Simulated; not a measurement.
# I on Mo(110): change of the work function

How does I on the hollow site change the work function of Mo(110) as the layer fills?

Calculated with an electronic-structure code; plane-wave DFT, PBE, built-in PAW, in the first sound run; inputs show where later runs differ.

Report form: the programs' logs are mostly left out.

### Step 1. Set-up

The cell holds 4 atoms: 4 Mo. Its edges and angles: a = 2.728 Å, b = 2.728 Å, c = 24.682 Å, α = 90.0°, β = 90.0°, γ = 70.5°. Vacuum lies along c.

### Step 2. The clean slab

The bare slab comes first, as the zero from which every change is counted. The two lowest layers are held at bulk places and the upper ones relax. The dipole correction removes the false field that a one-sided slab makes across the periodic vacuum, so each face gets a flat vacuum level of its own.

File input.yaml:

```yaml
crystal:
  lattice:
    - [2.2273863607, -1.575, 0.0]
    - [2.2273863607, 1.575, 0.0]
    - [0.0, 0.0, 24.6821590822]
  atoms:
    - { symbol: Mo, position: [0.0, 0.0, 0.3646358477] }
    - { symbol: Mo, position: [0.5, 0.5, 0.4548786159] }
    - { symbol: Mo, position: [0.0, 0.0, 0.5451213841] }
    - { symbol: Mo, position: [0.5, 0.5, 0.6353641523] }
kpoints:
  mp_grid: { grid: [12, 12, 1] }
hamiltonian:
  xc: pbe
scf:
  occupations: { method: fermi_dirac, width: 0.1 }
  convergence: { dr2_threshold: 1.0e-08 }
efield:
  axis: 3
  dipole_correction: true
  ramp_position: 0.97
  ramp_width: 0.06
relax:
  f_tol: 0.02
  max_steps: 60
  constraints: [{ sites: [0, 1] }]
output:
  write_potential: true
  write_density: true
  volumetric_format: npy
```

Started as:

```
$ dft run input.yaml --threads 4 --pin off --max-ram 12288MiB --backend cpu --events-out ev --progress --plain --runs-dir out
```

The job ended after 26 s (4 threads of Arm Neoverse V1, shared host; peak memory 0.58 GiB).

Relaxation path:

| step | energy less that of the first step (eV) | largest force component (eV/Å) |
| --- | --- | --- |
| 1 | 0.0000 | 0.6071 |
| 2 | 0.0156 | 0.8030 |
| 3 | -0.0210 | 0.1718 |
| 4 | -0.0224 | 0.0062 |

Relaxation step 2 was tried and not accepted.

Forces are held to the 4 operations that the run works with; a distortion that breaks them can't arise in this run.

The atoms that moved most (Å):

| atom | dx | dy | dz | length |
| --- | --- | --- | --- | --- |
| Mo4 | 0.000 | 0.000 | -0.059 | 0.059 |
| Mo3 | 0.000 | 0.000 | 0.022 | 0.022 |

Final coordinates:

```xyz
4
Lattice="2.2274 -1.5750 0.0000 2.2274 1.5750 0.0000 0.0000 0.0000 24.6822" Properties=species:S:1:pos:R:3
Mo    0.0000    0.0000    9.0000
Mo    2.2274    0.0000   11.2274
Mo    0.0000    0.0000   13.4770
Mo    2.2274    0.0000   15.6232
```

Numbers from this step:

```yaml
energy_at_zero_smearing: -19821.6053 eV
work_function_upper_face: 4.598 eV
work_function_lower_face: 4.696 eV
dipole_along_the_normal: 0.003789 e·Å
step_between_the_vacuum_levels: -0.09771 eV
```

Running mean over 2.227 Å of the planar mean; the ramp of the sawtooth is left out. The electron's electrostatic potential energy less the Fermi level by z:

| z (Å) | electron's electrostatic potential energy less the Fermi level (eV) |
| --- | --- |
| 3.5 | 4.70 |
| 4.0 | 4.69 |
| 4.5 | 4.69 |
| 5.0 | 4.68 |
| 5.5 | 4.65 |
| 6.0 | 4.55 |
| 6.5 | 4.23 |
| 7.0 | 3.21 |
| 7.5 | -0.134 |
| 8.0 | -5.98 |
| 8.5 | -10.8 |
| 9.0 | -12.4 |
| 9.5 | -12.6 |
| 10.0 | -12.7 |
| 10.5 | -12.8 |
| 11.0 | -12.9 |
| 11.5 | -12.9 |
| 12.0 | -12.7 |
| 12.5 | -12.7 |
| 13.0 | -12.8 |
| 13.5 | -13.0 |
| 14.0 | -13.4 |
| 14.5 | -13.7 |
| 15.0 | -13.3 |
| 15.5 | -12.7 |
| 16.0 | -11.5 |
| 16.5 | -7.48 |
| 17.0 | -1.49 |
| 17.5 | 2.59 |
| 18.0 | 3.99 |
| 18.5 | 4.41 |
| 19.0 | 4.54 |
| 19.5 | 4.58 |
| 20.0 | 4.59 |
| 20.5 | 4.60 |
| 21.0 | 4.60 |
| 21.5 | 4.60 |

The relaxation took 4 steps and lowered the energy by 0.022 eV; the largest force on the free atoms ends at 0.0062 eV/Å.

The work function of the upper face is 4.60 eV.

### Step 3. Adsorbate added, k-mesh 4×4×1, coverage 0.111 ML

System of this step: Mo36I (I/Mo(110)). The cell holds 37 atoms: 36 Mo and 1 I. Cell: a = 8.184 Å, b = 8.184 Å, c = 27.301 Å, α = 90.0°, β = 90.0°, γ = 70.5°. Vacuum lies along c.

The clean slab as it ended is repeated in the plane and the adsorbate is set on one face; the cell's size fixes the coverage, and the k-mesh shrinks with it to keep the sampling density about even. Adsorbate and upper layers relax, since the dipole depends on the height.

File input.yaml:

```yaml
crystal:
  lattice:
    - [6.6821590821, -4.725, 0.0]
    - [6.6821590821, 4.725, 0.0]
    - [0.0, 0.0, 27.3009872468]
  atoms:
    - { symbol: Mo, position: [0.0, 0.0, 0.3296584083] }
    - { symbol: Mo, position: [0.1666666667, 0.1666666667, 0.4112447019] }
    - { symbol: Mo, position: [0.0, 0.0, 0.493645376] }
    - { symbol: Mo, position: [0.1666666667, 0.1666666667, 0.5722561501] }
    - { symbol: Mo, position: [0.0, 0.3333333333, 0.3296584083] }
    - { symbol: Mo, position: [0.1666666667, 0.5, 0.4112447019] }
    - { symbol: Mo, position: [0.0, 0.3333333333, 0.493645376] }
    - { symbol: Mo, position: [0.1666666667, 0.5, 0.5722561501] }
[... 25 atom lines left out ...]
    - { symbol: Mo, position: [0.8333333333, 0.8333333333, 0.4112447019] }
    - { symbol: Mo, position: [0.6666666667, 0.6666666667, 0.493645376] }
    - { symbol: Mo, position: [0.8333333333, 0.8333333333, 0.5722561501] }
    - { symbol: I, position: [0.28, 0.28, 0.6703415917] }
kpoints:
  mp_grid: { grid: [4, 4, 1] }
hamiltonian:
  xc: pbe
scf:
  occupations: { method: fermi_dirac, width: 0.1 }
  convergence: { dr2_threshold: 1.0e-08 }
efield:
  axis: 3
  dipole_correction: true
  ramp_position: 0.97
  ramp_width: 0.06
relax:
  f_tol: 0.02
  max_steps: 60
  constraints:
    - { sites: [0, 1, 4, 5, 8, 9, 12, 13, 16, 17, 20, 21, 24, 25, 28, 29, 32, 33] }
output:
  bader: true
  write_potential: true
  write_density: true
  volumetric_format: npy
```

It took 20 min on 4 threads; peak memory 9.8 GiB; 80 min of CPU time.

Relaxation path:

| step | energy less that of the first step (eV) | largest force component (eV/Å) |
| --- | --- | --- |
| 1 | 0.0000 | 1.3362 |
| 2 | -0.2708 | 0.7299 |
| 3 | -0.3177 | 0.4880 |
| 4 | -0.3356 | 0.1485 |
| 5 | -0.3430 | 0.0506 |
| 6 | -0.3435 | 0.0066 |

The run keeps the 2 symmetry operations that it works with, so distortions that break them were not tested.

The atoms that moved most (Å):

| atom | dx | dy | dz | length |
| --- | --- | --- | --- | --- |
| I37 | 0.135 | 0.000 | -0.348 | 0.373 |
| Mo4 | -0.067 | 0.000 | 0.054 | 0.086 |
| Mo20 | 0.046 | 0.000 | 0.010 | 0.047 |
| Mo16 | 0.018 | -0.006 | 0.022 | 0.029 |
| Mo8 | 0.018 | 0.006 | 0.022 | 0.029 |
| Mo27 | 0.005 | -0.019 | -0.022 | 0.029 |
| Mo11 | 0.005 | 0.019 | -0.022 | 0.029 |
| Mo36 | 0.009 | 0.000 | -0.019 | 0.021 |

The relaxed structure:

```
Mo I
1.0
     6.68216   -4.72500    0.00000
     6.68216    4.72500    0.00000
     0.00000    0.00000   27.30099
Mo I
36 1
Direct
  0.00000 0.00000 0.32966
  0.16667 0.16667 0.41124
  0.00075 0.00075 0.49358
  0.16164 0.16164 0.57422
  0.00000 0.33333 0.32966
  0.16667 0.50000 0.41124
  0.00055 0.33413 0.49404
  0.16734 0.50205 0.57305
  0.00000 0.66667 0.32966
  0.16667 0.83333 0.41124
  0.99840 0.66899 0.49284
  0.16804 0.83281 0.57243
  0.33333 0.00000 0.32966
  0.50000 0.16667 0.41124
  0.33413 0.00055 0.49404
  0.50205 0.16734 0.57305
  0.33333 0.33333 0.32966
  0.50000 0.50000 0.41124
  0.33312 0.33312 0.49366
  0.50345 0.50345 0.57264
  0.33333 0.66667 0.32966
  0.50000 0.83333 0.41124
  0.33250 0.66631 0.49374
  0.49973 0.83257 0.57212
  0.66667 0.00000 0.32966
  0.83333 0.16667 0.41124
  0.66899 0.99840 0.49284
  0.83281 0.16804 0.57243
  0.66667 0.33333 0.32966
  0.83333 0.50000 0.41124
  0.66631 0.33250 0.49374
  0.83257 0.49973 0.57212
  0.66667 0.66667 0.32966
  0.83333 0.83333 0.41124
  0.66612 0.66612 0.49376
  0.83402 0.83402 0.57158
  0.29009 0.29009 0.65758
```

This step gave:

- energy at zero smearing: -185909.5827 eV
- work function, upper face: 4.237 eV
- work function, lower face: 4.673 eV
- dipole along the normal: 0.1522 e·Å
- step between the vacuum levels: -0.4362 eV

Running mean over 2.227 Å of the planar mean; the ramp of the sawtooth is left out. Table of electron's electrostatic potential energy less the Fermi level by z:

z (Å), electron's electrostatic potential energy less the Fermi level (eV) and a bar from the least value:
```
        4        4.7 ##############################
        5        4.7 ##############################
        6        4.5 ##############################
        7        3.2 ############################
        8       -6.0 ############
        9      -12.4 #
       10      -12.7 #
       11      -12.9 #
       12      -12.7 #
       13      -12.8 #
       14      -13.3 
       15      -13.3 
       16      -11.7 ###
       17       -2.4 ##################
       18        2.6 ###########################
       19        3.5 ############################
       20        4.1 #############################
       21        4.2 #############################
       22        4.2 #############################
       23        4.2 #############################
       24        4.2 #############################
```

The relaxation took 6 steps and lowered the energy by 0.34 eV; the largest force on the free atoms ends at 0.0066 eV/Å.

The covered face has 4.24 eV, -0.36 eV against the clean one; the bare back face has moved by -0.02 eV, a measure of how thin the slab is.

### Step 4. The covered slab, k-mesh 6×6×1, coverage 0.25 ML

System of this step: Mo16I (I/Mo(110)). The cell holds 17 atoms: 16 Mo and 1 I. Cell: a = 5.456 Å, b = 5.456 Å, c = 27.301 Å, α = 90.0°, β = 90.0°, γ = 70.5°. Vacuum lies along c.

Another coverage, to see how the dipoles act on each other as their distance changes.

File input.yaml:

```yaml
crystal:
  lattice:
    - [4.4547727214, -3.15, 0.0]
    - [4.4547727214, 3.15, 0.0]
    - [0.0, 0.0, 27.3009872468]
  atoms:
    - { symbol: Mo, position: [0.0, 0.0, 0.3296584083] }
    - { symbol: Mo, position: [0.25, 0.25, 0.4112447019] }
    - { symbol: Mo, position: [0.0, 0.0, 0.493645376] }
    - { symbol: Mo, position: [0.25, 0.25, 0.5722561501] }
    - { symbol: Mo, position: [0.0, 0.5, 0.3296584083] }
    - { symbol: Mo, position: [0.25, 0.75, 0.4112447019] }
    - { symbol: Mo, position: [0.0, 0.5, 0.493645376] }
    - { symbol: Mo, position: [0.25, 0.75, 0.5722561501] }
    - { symbol: Mo, position: [0.5, 0.0, 0.3296584083] }
    - { symbol: Mo, position: [0.75, 0.25, 0.4112447019] }
    - { symbol: Mo, position: [0.5, 0.0, 0.493645376] }
    - { symbol: Mo, position: [0.75, 0.25, 0.5722561501] }
    - { symbol: Mo, position: [0.5, 0.5, 0.3296584083] }
    - { symbol: Mo, position: [0.75, 0.75, 0.4112447019] }
    - { symbol: Mo, position: [0.5, 0.5, 0.493645376] }
    - { symbol: Mo, position: [0.75, 0.75, 0.5722561501] }
    - { symbol: I, position: [0.42, 0.42, 0.6703415917] }
kpoints:
  mp_grid: { grid: [6, 6, 1] }
hamiltonian:
  xc: pbe
scf:
  occupations: { method: fermi_dirac, width: 0.1 }
  convergence: { dr2_threshold: 1.0e-08 }
efield:
  axis: 3
  dipole_correction: true
  ramp_position: 0.97
  ramp_width: 0.06
relax:
  f_tol: 0.02
  max_steps: 60
  constraints: [{ sites: [0, 1, 4, 5, 8, 9, 12, 13] }]
output:
  bader: true
  dos: { projected: true, e_range: [-8, 4] }
  write_potential: true
  write_density: true
  volumetric_format: npy
  elf: true
```

It took 5.9 min on 4 threads; peak memory 3.1 GiB; 23 min of CPU time.

Step by step:

| step | energy less that of the first step (eV) | largest force component (eV/Å) |
| --- | --- | --- |
| 1 | 0.0000 | 1.3463 |
| 2 | -0.2567 | 0.6255 |
| 3 | -0.2955 | 0.4921 |
| 4 | -0.2945 | 0.3347 |
| 5 | -0.3120 | 0.2730 |
| 6 | -0.3203 | 0.0196 |

Relaxation step 4 was tried and not accepted.

Forces are held to the 2 operations that the run works with; a distortion that breaks them can't arise in this run.

The atoms that moved most (Å):

| atom | dx | dy | dz | length |
| --- | --- | --- | --- | --- |
| I17 | 0.109 | 0.000 | -0.334 | 0.351 |
| Mo4 | -0.082 | 0.000 | 0.059 | 0.101 |
| Mo16 | 0.044 | 0.000 | -0.021 | 0.049 |
| Mo3 | 0.015 | 0.000 | -0.040 | 0.043 |
| Mo12 | 0.018 | 0.010 | 0.019 | 0.027 |
| Mo8 | 0.018 | -0.010 | 0.019 | 0.027 |
| Mo11 | 0.000 | 0.003 | 0.016 | 0.016 |
| Mo7 | 0.000 | -0.003 | 0.016 | 0.016 |

Final coordinates:

```cif
data_structure
_symmetry_space_group_name_H-M 'P 1'
_symmetry_Int_Tables_number 1
_cell_length_a 5.4560
_cell_length_b 5.4560
_cell_length_c 27.3010
_cell_angle_alpha 90.000
_cell_angle_beta 90.000
_cell_angle_gamma 70.529
_cell_volume 766.20
loop_
_atom_site_label
_atom_site_type_symbol
_atom_site_fract_x
_atom_site_fract_y
_atom_site_fract_z
_atom_site_occupancy
Mo1 Mo 0.00000 0.00000 0.32966 1
Mo2 Mo 0.25000 0.25000 0.41124 1
Mo3 Mo 0.00170 0.00170 0.49216 1
Mo4 Mo 0.24075 0.24075 0.57442 1
Mo5 Mo 0.00000 0.50000 0.32966 1
Mo6 Mo 0.25000 0.75000 0.41124 1
Mo7 Mo 0.00040 0.49958 0.49424 1
Mo8 Mo 0.25350 0.75048 0.57294 1
Mo9 Mo 0.50000 0.00000 0.32966 1
Mo10 Mo 0.75000 0.25000 0.41124 1
Mo11 Mo 0.49958 0.00040 0.49424 1
Mo12 Mo 0.75048 0.25350 0.57294 1
Mo13 Mo 0.50000 0.50000 0.32966 1
Mo14 Mo 0.75000 0.75000 0.41124 1
Mo15 Mo 0.49936 0.49936 0.49333 1
Mo16 Mo 0.75496 0.75496 0.57149 1
I17 I 0.43226 0.43226 0.65812 1
```

This step gave:

```
energy at zero smearing        : -86801.5662 eV
work function, upper face      : 3.990 eV
work function, lower face      : 4.648 eV
dipole along the normal        : 0.1019 e·Å
step between the vacuum levels : -0.6572 eV
```

The density of states has structure finer than the step of the table below, so its rows give means over 0.25 eV, whole bins alone (the curve runs from -8 to 1.5 eV). Peaks (eV: height): -3.850: 27.3, -3.280: 29.9, -3.190: 33.8, -2.920: 28.9, -2.710: 33.7, -2.410: 29.4, -2.020: 26.9.

Table of density of states by energy, zero at the Fermi level; means over each step:

energy (eV), density of states (states/eV a cell) and a bar:
```
    -7.00        0.0 
    -6.75        0.3 
    -6.50        0.9 #
    -6.25        1.0 #
    -6.00        1.1 #
    -5.75        1.7 ##
    -5.50        3.3 ####
    -5.25        5.5 #######
    -5.00       10.3 #############
    -4.75       18.1 ######################
    -4.50       17.7 ######################
    -4.25       22.1 ###########################
    -4.00       19.2 ########################
    -3.75       23.9 #############################
    -3.50       20.0 #########################
    -3.25       23.5 #############################
    -3.00       23.6 #############################
    -2.75       24.4 ##############################
    -2.50       19.8 ########################
    -2.25       22.0 ###########################
    -2.00       20.2 #########################
    -1.75       22.5 ############################
    -1.50       22.5 ############################
    -1.25       18.8 #######################
    -1.00       14.8 ##################
    -0.75       13.5 #################
    -0.50       13.6 #################
    -0.25       12.4 ###############
     0.00       13.7 #################
     0.25       16.7 #####################
     0.50       19.9 ########################
     0.75       20.9 ##########################
     1.00       24.2 ##############################
     1.25       23.3 #############################
```

Projected DOS per atom over height of the atomic layer and energy from the Fermi level. Layers: Mo4 Mo4 Mo4 Mo4 I from below.

Ten even steps from '_' (0.00 states/eV) to '@' (2.59 states/eV), each cell a mean:
```
++++++++..
++++==++__
++----==__
==::::--__
==....--__
==::::==__
**----++__
**====++..
++====++..
++++++==..
==**##==--
--======++
==++==--++
::++++--@@
..==++::**
__......++
________..
__________
__________
__________
__________
__________
```
Columns: height of the atomic layer (Å) from 9 to 18.0; rows upwards: energy from the Fermi level (eV) from -7.96 to 1.45.

Electrostatic potential energy in the ca plane at fractional y = 0.000, with atoms of Mo within 0.2 Å of it. With pseudopotentials it is smooth inside the atoms' cores, unlike the true potential.

Ten even steps from '0' (-67 eV) to '9' (9 eV), each cell a mean:
```
00279999997300168999999999999999999999999999
33589999998633589999999999999999999999999999
77899999999877899999999999999999999999999999
88999988999988999998999999999999999999999999
77899999999877889999999999999999999999999999
23589999998632479999999999999999999999999999
00279999998300158999999999999999999999999999
00269999997200048999999999999999999999999999
01479999998510268999999999999999999999999999
55789999999765689999999999999999999999999999
88999988999988899988999999999999999999999999
88999988999988899998999999999999999999999999
55789999998755689999999999999999999999999999
01479999998410269999999999999999999999999999
00269999997200158999999999999999999999999999
```
Columns run along c (16.0 Å, from fractional 0.32 to 0.91 of the cell; values clipped at the 3rd and 97th percentile), rows up along a (5.5 Å). Atoms in or near the plane, at fractional coordinates: Mo at (0.33, 0.00), Mo at (0.49, 0.00), Mo at (0.33, 0.50), Mo at (0.49, 0.50).

Valence density in the ca plane at fractional y = 0.000, with atoms of Mo within 0.2 Å of it. It is the smooth field of the valence electrons, not physical close to the nuclei.

Ten steps, logarithmic in the rise over the least value, from '0' (0.0 e/Å³) to '9' (6.5 e/Å³), each cell a mean:
```
99853333335899864333321100000000000000000000
88643333334688743333321100000000000000000000
55433333333455433334321100000000000000000000
44333344333344333344322100000000000000000000
55433333333455443344321100000000000000000000
88643333334688753333321100000000000000000000
99853333334899964333321100000000000000000000
99864333335899974333321100000000000000000000
99753333334799864333321100000000000000000000
76543333333567643344332100000000000000000000
44333344333344433344432100000000000000000000
44333344333344433344332100000000000000000000
77543333333577643334322100000000000000000000
99753333334799853333321100000000000000000000
99864333335899964333321100000000000000000000
```
Columns run along c (16.0 Å, from fractional 0.32 to 0.91 of the cell), rows up along a (5.5 Å). Atoms in or near the plane, at fractional coordinates: Mo at (0.33, 0.00), Mo at (0.49, 0.00), Mo at (0.33, 0.50), Mo at (0.49, 0.50).

ELF in the ca plane at fractional y = 0.000, with atoms of Mo within 0.2 Å of it. It is the smooth field of the valence electrons, not physical close to the nuclei.

Ten even steps from '0' (0.00) to '9' (0.72), each cell a mean:
```
89844544543998953544565421000000000000000000
99535534553589634544555420000000000000000000
54345434454344335544555310000000000000000000
43455444466433456444554310000000000000000000
54345444454344335444454210000000000000000000
99635533453489734444443210000000000000000000
88844544543898963544553200000000000000000000
67954644544985973554554210000000000000000000
99735544543699943544454210000000000000000000
76435433453367534544454310000000000000000000
43355444455434356544555310000000000000000000
43355444455433356544555420000000000000000000
76435434453367435544555421000000000000000000
99735544543799844544565421000000000000000000
67954645544976963555566421000000000000000000
```
Columns run along c (16.0 Å, from fractional 0.32 to 0.91 of the cell), rows up along a (5.5 Å). Atoms in or near the plane, at fractional coordinates: Mo at (0.33, 0.00), Mo at (0.49, 0.00), Mo at (0.33, 0.50), Mo at (0.49, 0.50).

The relaxation took 6 steps and lowered the energy by 0.32 eV; the largest force on the free atoms ends at 0.020 eV/Å.

By hand: a sheet of dipoles makes a step −p/(ε₀A) in the electron's potential. With e/ε₀ = 180.95 V·Å, p = 0.1019 e·Å and A = 28.07 Å², that is −180.95 × (0.1019) / 28.07 = -0.657 eV, and the two vacuum levels of the run differ by -0.657 eV.

The covered face has 3.99 eV, -0.61 eV against the clean one; the bare back face has moved by -0.05 eV, a measure of how thin the slab is.

(Continued in part 2 of 2.)

[Logs are printed without paths, hosts, clocks, repeated set-up lines and the standing remarks that a program may print on its own settings, such as how far it seeks lower states.]

[Hosts, paths, dates, database ids (printed as entryN), source tags and the programs' standing remarks are cut or masked in the printed files.]

[Maps of the electrostatic potential energy from the program leave out the sawtooth potential of an applied field or a dipole correction, so their vacuum need not be flat; planar profiles and work functions include it.]
